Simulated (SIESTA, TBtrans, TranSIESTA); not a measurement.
# Transport through C2 chain between two Fe chains, part 2 of 5

How much does the conductance of C2 chain between two Fe chains change when one lead's moments are turned? The current runs along the third cell vector; the first and last atoms are layers of the leads.

SIESTA 5.4.2, TranSIESTA 5.4.2 and TBtrans 5.4.2; LDA, numerical atomic orbitals (DZP), PseudoDojo norm-conserving files converted to PSML; Green functions with half-infinite leads (the session's first sound run).

So far. Step 2 (The electrode): SIESTA lists orbital radii in bohr. The longest on the lead's atoms, 6.52 bohr, is 3.45 Å, so two such orbitals overlap up to 6.90 Å; the nearest atoms of layers two apart are 11.30 Å apart. The projectors of the pseudopotentials let the Hamiltonian reach a little farther than the overlap.

### Step 3. The junction at zero bias, case parallel

This step: LDA, numerical atomic orbitals (DZP), PseudoDojo norm-conserving files converted to PSML; open system by non-equilibrium Green functions (TranSIESTA 5.4.2).

Now the junction itself. A periodic cycle gives a start, then the density is found from Green functions with open boundaries, summed on a complex contour that starts below the deepest valence shell.

DEV.fdf reads:

```
SystemLabel DEV
NumberOfAtoms 14
NumberOfSpecies 2
%block ChemicalSpeciesLabel
  1 26 Fe
  2 6 C
%endblock ChemicalSpeciesLabel
LatticeConstant 1.0 Ang
%block LatticeVectors
  9.000000 0.000000 0.000000
  0.000000 9.000000 0.000000
  0.000000 0.000000 29.500400
%endblock LatticeVectors
AtomicCoordinatesFormat Ang
%block AtomicCoordinatesAndAtomicSpecies
  4.500000 4.500000 1.130000 1
  4.500000 4.500000 3.390000 1
  4.500000 4.500000 5.650000 1
  4.500000 4.500000 7.910000 1
  4.500000 4.500000 10.170000 1
  4.500000 4.500000 12.430000 1
  4.500000 4.500000 14.135200 2
  4.500000 4.500000 15.365200 2
  4.500000 4.500000 17.070400 1
  4.500000 4.500000 19.330400 1
  4.500000 4.500000 21.590400 1
  4.500000 4.500000 23.850400 1
  4.500000 4.500000 26.110400 1
  4.500000 4.500000 28.370400 1
%endblock AtomicCoordinatesAndAtomicSpecies
%block DM.InitSpin
  1 3.00
  2 3.00
  3 3.00
  4 3.00
  5 3.00
  6 3.00
  9 3.00
  10 3.00
  11 3.00
  12 3.00
  13 3.00
  14 3.00
%endblock DM.InitSpin
XC.Functional LDA
XC.Authors PW92
PAO.BasisSize DZP
PAO.EnergyShift 0.01 Ry
PAO.SplitNorm 0.15
Mesh.Cutoff 300 Ry
ElectronicTemperature 300 K
Spin polarized
MaxSCFIterations 200
SCF.MustConverge true
SCF.DM.Tolerance 0.002
SCF.H.Tolerance 0.03 eV
TS.SCF.DM.Tolerance 0.0001
TS.SCF.H.Tolerance 2.205e-04 Ry
SCF.Mixer.Method Pulay
SCF.Mixer.Weight 0.05
SCF.Mixer.History 10
WriteMullikenPop 1
%block kgrid.MonkhorstPack
  1 0 0 0.0
  0 1 0 0.0
  0 0 6 0.0
%endblock kgrid.MonkhorstPack
%block TS.Elecs
  Left
  Right
%endblock TS.Elecs
%block TS.Elec.Left
  HS ELEC.TSHS
  DM-init bulk
  chemical-potential Left
  semi-inf-direction -A3
  electrode-position 1
  bulk true
  Eta 0.0001 eV
  Out-of-core true
  tbt.Out-of-core false
%endblock TS.Elec.Left
%block TS.Elec.Right
  HS ELEC.TSHS
  DM-init bulk
  chemical-potential Right
  semi-inf-direction +A3
  electrode-position end -1
  bulk true
  Eta 0.0001 eV
  Out-of-core true
  tbt.Out-of-core false
%endblock TS.Elec.Right
%block TS.ChemPots
  Left
  Right
%endblock TS.ChemPots
%block TS.ChemPot.Left
  mu V/2
  contour.eq
    begin
      C-Left
      T-Left
    end
%endblock TS.ChemPot.Left
%block TS.Contour.C-Left
  part circle
  from -110.0 eV + V/2 to -10 kT + V/2
  points 40
  method g-legendre
%endblock TS.Contour.C-Left
%block TS.Contour.T-Left
  part tail
  from prev to inf
  points 10
  method g-fermi
%endblock TS.Contour.T-Left
%block TS.ChemPot.Right
  mu -V/2
  contour.eq
    begin
      C-Right
      T-Right
    end
%endblock TS.ChemPot.Right
%block TS.Contour.C-Right
  part circle
  from -110.0 eV - V/2 to -10 kT - V/2
  points 40
  method g-legendre
%endblock TS.Contour.C-Right
%block TS.Contour.T-Right
  part tail
  from prev to inf
  points 10
  method g-fermi
%endblock TS.Contour.T-Right
TS.Elecs.Neglect.Principal true
TS.Contours.Eq.Pole 2.5 eV
%block TS.Contours.nEq
  neq
%endblock TS.Contours.nEq
%block TS.Contour.nEq.neq
  part line
  from -|V|/2 - 5 kT to |V|/2 + 5 kT
  delta 0.02 eV
  method mid-rule
%endblock TS.Contour.nEq.neq
SaveElectrostaticPotential true
DM.UseSaveDM true
SolutionMethod transiesta
TS.Voltage 0 eV
TS.SCF.dQ.Converge false
TS.Contours.nEq.Eta 0.005 eV
```

Started as:

```bash
OMP_NUM_THREADS=1 mpirun -n 4 siesta DEV.fdf > parallel.scf0.out
```

The program printed:

```text
[set-up: chosen lines alone; mixer, timer, moment and ruler lines and repeats of a warning are left out throughout]
                           *  WELCOME TO SIESTA  *
reinit: Reading from file DEV.fdf
reinit: System Label: DEV
Semicore shell(s) with  8 electrons included in the valence for Fe
# WARNING: This information might be incomplete!
siesta: System type = chain
initatomlists: Number of atoms, orbitals, and projectors:     14   254   232
redata: Spin configuration                          = collinear
redata: Mesh Cutoff                                 =   300.0000 Ry
redata: Max. number of SCF Iter                     =      200
Total number of electrons:   200.000000
siesta: k-grid: Number of k-points = 4
ts: Voltage                                         =    0.0000 Volts
ts: Electronic temperature                          =  300.000000 K
ts: Solution method                                 =    BTD
ts:           >> Electrodes <<
ts: >> Left
ts:   Semi-infinite direction for electrode         = negative wrt. E3
ts:   Chemical shift                                =    0.000000 eV
ts:   Electronic temperature                        =  300.000000 K
ts:   Bulk H, S in electrode region                 =    T
ts: >> Right
ts:   Semi-infinite direction for electrode         = positive wrt. E3
ts:   Chemical shift                                =    0.000000 eV
ts:   Electronic temperature                        =  300.000000 K
ts:   Bulk H, S in electrode region                 =    T
ts:            >> Residual contour <<
ts:    Number of poles                              =   16
ts:          >> Equilibrium contour <<
 Left principal cell is perfect!
 Right principal cell is perfect!
Attempting to read DM, EDM from TSDE file... Failed...
Attempting to read DM from file... Failed...
transiesta: Initialization run using siesta
InitMesh: MESH = 96 x 96 x 320 = 2949120
InitMesh: Mesh cutoff (required, used) =   300.000   314.456 Ry
[...]
iscf     Eharris(eV)        E_KS(eV)     FreeEng(eV)     dDmax    Ef(eV) dHmax(eV)
   scf:    1   -40959.158542   -41081.479265   -41081.504144  0.740739 -2.328377 39.553080
   scf:    2   -41124.786036   -41115.208637   -41115.246538  0.509775 -2.333887 21.613186
   scf:    3   -41135.791298   -41129.359579   -41129.394218  0.114736 -2.599694 17.027394
   scf:    4   -41152.685859   -41145.089253   -41145.122009  0.253362 -2.984758  7.265229
   scf:    5   -41146.685033   -41146.979779   -41147.019226  0.120438 -3.253509  3.344801
   scf:    6   -41147.336114   -41147.220267   -41147.261157  0.022954 -3.232982  1.987253
   scf:    7   -41147.644361   -41147.485579   -41147.532948  0.039427 -3.330750  1.014403
   scf:    8   -41147.480287   -41147.528848   -41147.584506  0.023417 -3.339900  1.494289
   scf:    9   -41147.630441   -41147.594472   -41147.658425  0.019196 -3.332626  0.459057
   scf:   10   -41141.619891   -41145.639635   -41145.745283  0.162208 -3.318539  9.197748
   scf:   11   -41148.192319   -41147.584681   -41147.686170  0.101632 -3.299088  1.697639
   scf:   12   -41147.437208   -41147.617049   -41147.715511  0.028202 -3.291181  1.168303
   scf:   13   -41147.610063   -41147.624507   -41147.715689  0.014288 -3.264662  1.570899
   scf:   14   -41147.681703   -41147.663927   -41147.759256  0.011798 -3.277834  0.565818
   scf:   15   -41147.549412   -41147.641442   -41147.730591  0.016188 -3.291223  1.055602
   scf:   16   -41147.644340   -41147.647635   -41147.743085  0.010603 -3.301489  1.018383
   scf:   17   -41147.692313   -41147.675854   -41147.766204  0.012933 -3.298214  0.340051
   scf:   18   -41147.679162   -41147.677610   -41147.766898  0.001745 -3.299845  0.287329
   scf:   19   -41147.683335   -41147.680923   -41147.769323  0.002488 -3.300215  0.118565
   scf:   20   -41147.683063   -41147.682175   -41147.769934  0.001551 -3.300854  0.025023
SCF Convergence by DM+H criterion
max |DM_out - DM_in|         :     0.0015510836
max |H_out - H_in|      (eV) :     0.0250231964
SCF cycle converged after 20 iterations
[...]
*  WELCOME TO TRANSIESTA  *
[...]
transiesta: Initializing bulk DM in electrodes.
[...]
transiesta: Charge distribution, target =    200.00000
Total charge                  [Q]  :    120.31706     79.71661    200.03367
Device                        [D]  :     42.60595     28.89206
Left                          [E1] :    38.50942     24.90561
Left                 / device [C1] :     0.22590      0.33441
Right                         [E2] :    38.50942     24.90561
Right                / device [C2] :     0.22590      0.33441
Other                         [O]  :      0.24046      0.34450
Excess charge                [dQ]  :  3.36720E-02
ts-q:         D        E1        C1        E2        C2         dQ    Qup-Qdn
ts-q:    71.545    63.415     0.553    63.415     0.552  0.649E-01  0.407E+02
[...]
iscf     Eharris(eV)        E_KS(eV)     FreeEng(eV)     dDmax    Ef(eV) dHmax(eV)
ts-scf:    1   -52146.647936   -52145.393975   -52145.393975  0.035175 -3.300854  0.388622
ts-q:    71.480    63.415     0.546    63.415     0.549 -0.110E-01  0.408E+02
[... further lines left out ...]
ts-q:    71.514    63.415     0.543    63.415     0.543  0.150E-01  0.408E+02
ts-scf:    6   -52144.283099   -52144.552506   -52144.552506  0.002420 -3.300854  0.077458
ts-q:    71.497    63.415     0.552    63.415     0.553  0.173E-01  0.408E+02
ts-scf:    7   -52144.383005   -52144.468247   -52144.468247  0.012015 -3.300854  0.123263
ts-q:    71.516    63.415     0.552    63.415     0.551  0.344E-01  0.408E+02
ts-scf:    8   -52144.493495   -52144.483449   -52144.483449  0.004732 -3.300854  0.245484
ts-q:    71.510    63.415     0.552    63.415     0.552  0.283E-01  0.408E+02
ts-scf:    9   -52144.473493   -52144.478138   -52144.478138  0.001679 -3.300854  0.120005
ts-q:    71.493    63.415     0.551    63.415     0.551  0.107E-01  0.408E+02
ts-scf:   10   -52144.538265   -52144.508181   -52144.508181  0.004818 -3.300854  0.213639
ts-q:    71.504    63.415     0.551    63.415     0.551  0.214E-01  0.408E+02
ts-scf:   11   -52144.552089   -52144.531112   -52144.531112  0.002119 -3.300854  0.037300
ts-q:    71.506    63.415     0.551    63.415     0.551  0.229E-01  0.408E+02
ts-scf:   12   -52144.511526   -52144.521455   -52144.521455  0.000750 -3.300854  0.016437
ts-q:    71.505    63.415     0.551    63.415     0.551  0.212E-01  0.408E+02
ts-scf:   13   -52144.507002   -52144.514122   -52144.514122  0.000470 -3.300854  0.022249
ts-q:    71.506    63.415     0.551    63.415     0.551  0.224E-01  0.408E+02
ts-scf:   14   -52144.515580   -52144.514946   -52144.514946  0.000500 -3.300854  0.013202
ts-q:    71.505    63.415     0.551    63.415     0.551  0.221E-01  0.408E+02
ts-scf:   15   -52144.510441   -52144.512675   -52144.512675  0.000184 -3.300854  0.001570
ts-q:    71.506    63.415     0.551    63.415     0.551  0.225E-01  0.408E+02
ts-scf:   16   -52144.517303   -52144.515021   -52144.515021  0.000111 -3.300854  0.006900
ts-q:    71.505    63.415     0.551    63.415     0.551  0.221E-01  0.408E+02
ts-scf:   17   -52144.512747   -52144.513859   -52144.513859  0.000081 -3.300854  0.000517
SCF Convergence by DM+H criterion
max |DM_out - DM_in|         :     0.0000810393
max |H_out - H_in|      (eV) :     0.0005167034
     Q(TS) - Q(dev)          :     0.0221471218
SCF cycle converged after 17 iterations
[...]
siesta: E_KS(eV) =           -41149.0913
[...]
Max    3.203543    constrained
[...]
Max    3.203543    constrained
[...]
transiesta: Charge distribution, target =    200.00000
Total charge                  [Q]  :    120.40681     79.61534    200.02215
Device                        [D]  :     42.69149     28.81385
Left                          [E1] :    38.50942     24.90561
Left                 / device [C1] :     0.22801      0.32288
Right                         [E2] :    38.50942     24.90561
Right                / device [C2] :     0.22801      0.32288
Other                         [O]  :      0.24046      0.34450
Excess charge                [dQ]  :  2.21471E-02
[...]
siesta: Final energy (eV):
siesta:  Band Struct. =   -6812.538719
siesta:       Kinetic =   19164.369290
siesta:       Hartree =   34103.449868
siesta:         Edftu =       0.000000
siesta:       Eso     =       0.000000
siesta:    Ext. field =       0.000000
siesta:         Exch. =   -5389.279938
siesta:         Corr. =    -449.026289
siesta:     Bulk bias =       0.000000
siesta:   Exch.-corr. =   -5838.306227
siesta:  Ion-electron =  -88283.681258
siesta:       Ion-ion =    -294.922982
siesta:       Ekinion =       0.000000
siesta: D3 dispersion =       0.000000
siesta:         Total =  -41149.091308
ts:         E-dN  =       0.000000
ts:     Band Stru =   -2332.092307
ts:       Kinetic =    6530.075826
ts:      Ion-elec =  -86644.810344
ts:         Total =  -52144.513859
siesta:         Fermi =      -3.300854
siesta: Atomic forces (eV/Ang):
siesta:      1    0.000000    0.000000   -0.003022
siesta:      2   -0.000000   -0.000000    0.002036
siesta:      3    0.000000    0.000000    0.215567
siesta:      4   -0.000000   -0.000000    0.034432
siesta:      5   -0.000000    0.000000   -0.725383
siesta:      6   -0.000000    0.000000   -3.124808
siesta:      7   -0.000000   -0.000000   -3.203543
siesta:      8    0.000000    0.000000    3.203535
siesta:      9    0.000000   -0.000000    3.124779
siesta:     10    0.000000    0.000000    0.725434
siesta:     11    0.000000    0.000000   -0.034470
siesta:     12   -0.000000   -0.000000   -0.215563
siesta:     13    0.000000    0.000000   -0.002025
siesta:     14   -0.000000   -0.000000    0.003031
siesta: ----------------------------------------
siesta:    Tot    0.000000    0.000000   -0.000001
[...]
WARNING: BASIS_ENTHALPY and BASIS_HARRIS_ENTHALPY files are deprecated. They will be removed in future releases.
[...]
Mulliken Atomic Populations:
Atom #   charge [q] valence [e]      Sz [e]  Species
     1    -0.000000   16.000000    3.374942  Fe
     2    -0.000000   16.000000    3.374942  Fe
     3    -0.001747   16.001747    3.375583  Fe
     4     0.018787   15.981213    3.378887  Fe
     5     0.066136   15.933864    3.439282  Fe
     6     0.130639   15.869361    3.371476  Fe
     7    -0.224888    4.224888    0.080628  C
     8    -0.224877    4.224877    0.080628  C
     9     0.130635   15.869365    3.371473  Fe
    10     0.066131   15.933869    3.439282  Fe
    11     0.018784   15.981216    3.378887  Fe
    12    -0.001747   16.001747    3.375583  Fe
    13     0.000000   16.000000    3.374942  Fe
    14     0.000000   16.000000    3.374942  Fe
-------------------------------------------
 Total    -0.022147               40.791477
[...]
dhscf: Vacuum level (max, mean) =    1.083855    0.181681 eV
[...]
Job completed
Job completed
```

It took 45 s on 4 MPI ranks of Arm Neoverse N1, shared host; peak memory 1.1 GiB.

This step gave:

| Quantity | Value |
| --- | --- |
| orbitals | 254 |
| excess charge of the open region | 0.0221 e |

Mulliken moment by atom:

```tsv
atom	Mulliken moment (μB)
Fe1	3.37
Fe2	3.37
Fe3	3.38
Fe4	3.38
Fe5	3.44
Fe6	3.37
C7	0.08
C8	0.08
Fe9	3.37
Fe10	3.44
Fe11	3.38
Fe12	3.38
Fe13	3.37
Fe14	3.37
```

The open region is not held to a fixed charge; it ends 0.022 electron over neutrality, which is small. The largest force on an atom between the electrode layers and over 3 Å from them is 3.2 eV/Å, so this geometry lies far from its minimum at this level.

[end of part 2 of 5]

[Logs are printed without paths, hosts, clocks, repeated set-up lines and the standing remarks that a program may print on its own settings, such as how far it seeks lower states.]

[Hosts, paths, dates, database ids (printed as entryN), source tags and the programs' standing remarks are cut or masked in the printed files.]

[The hand estimate by Mott's formula is printed only where it lies within 25 % of the full integral.]
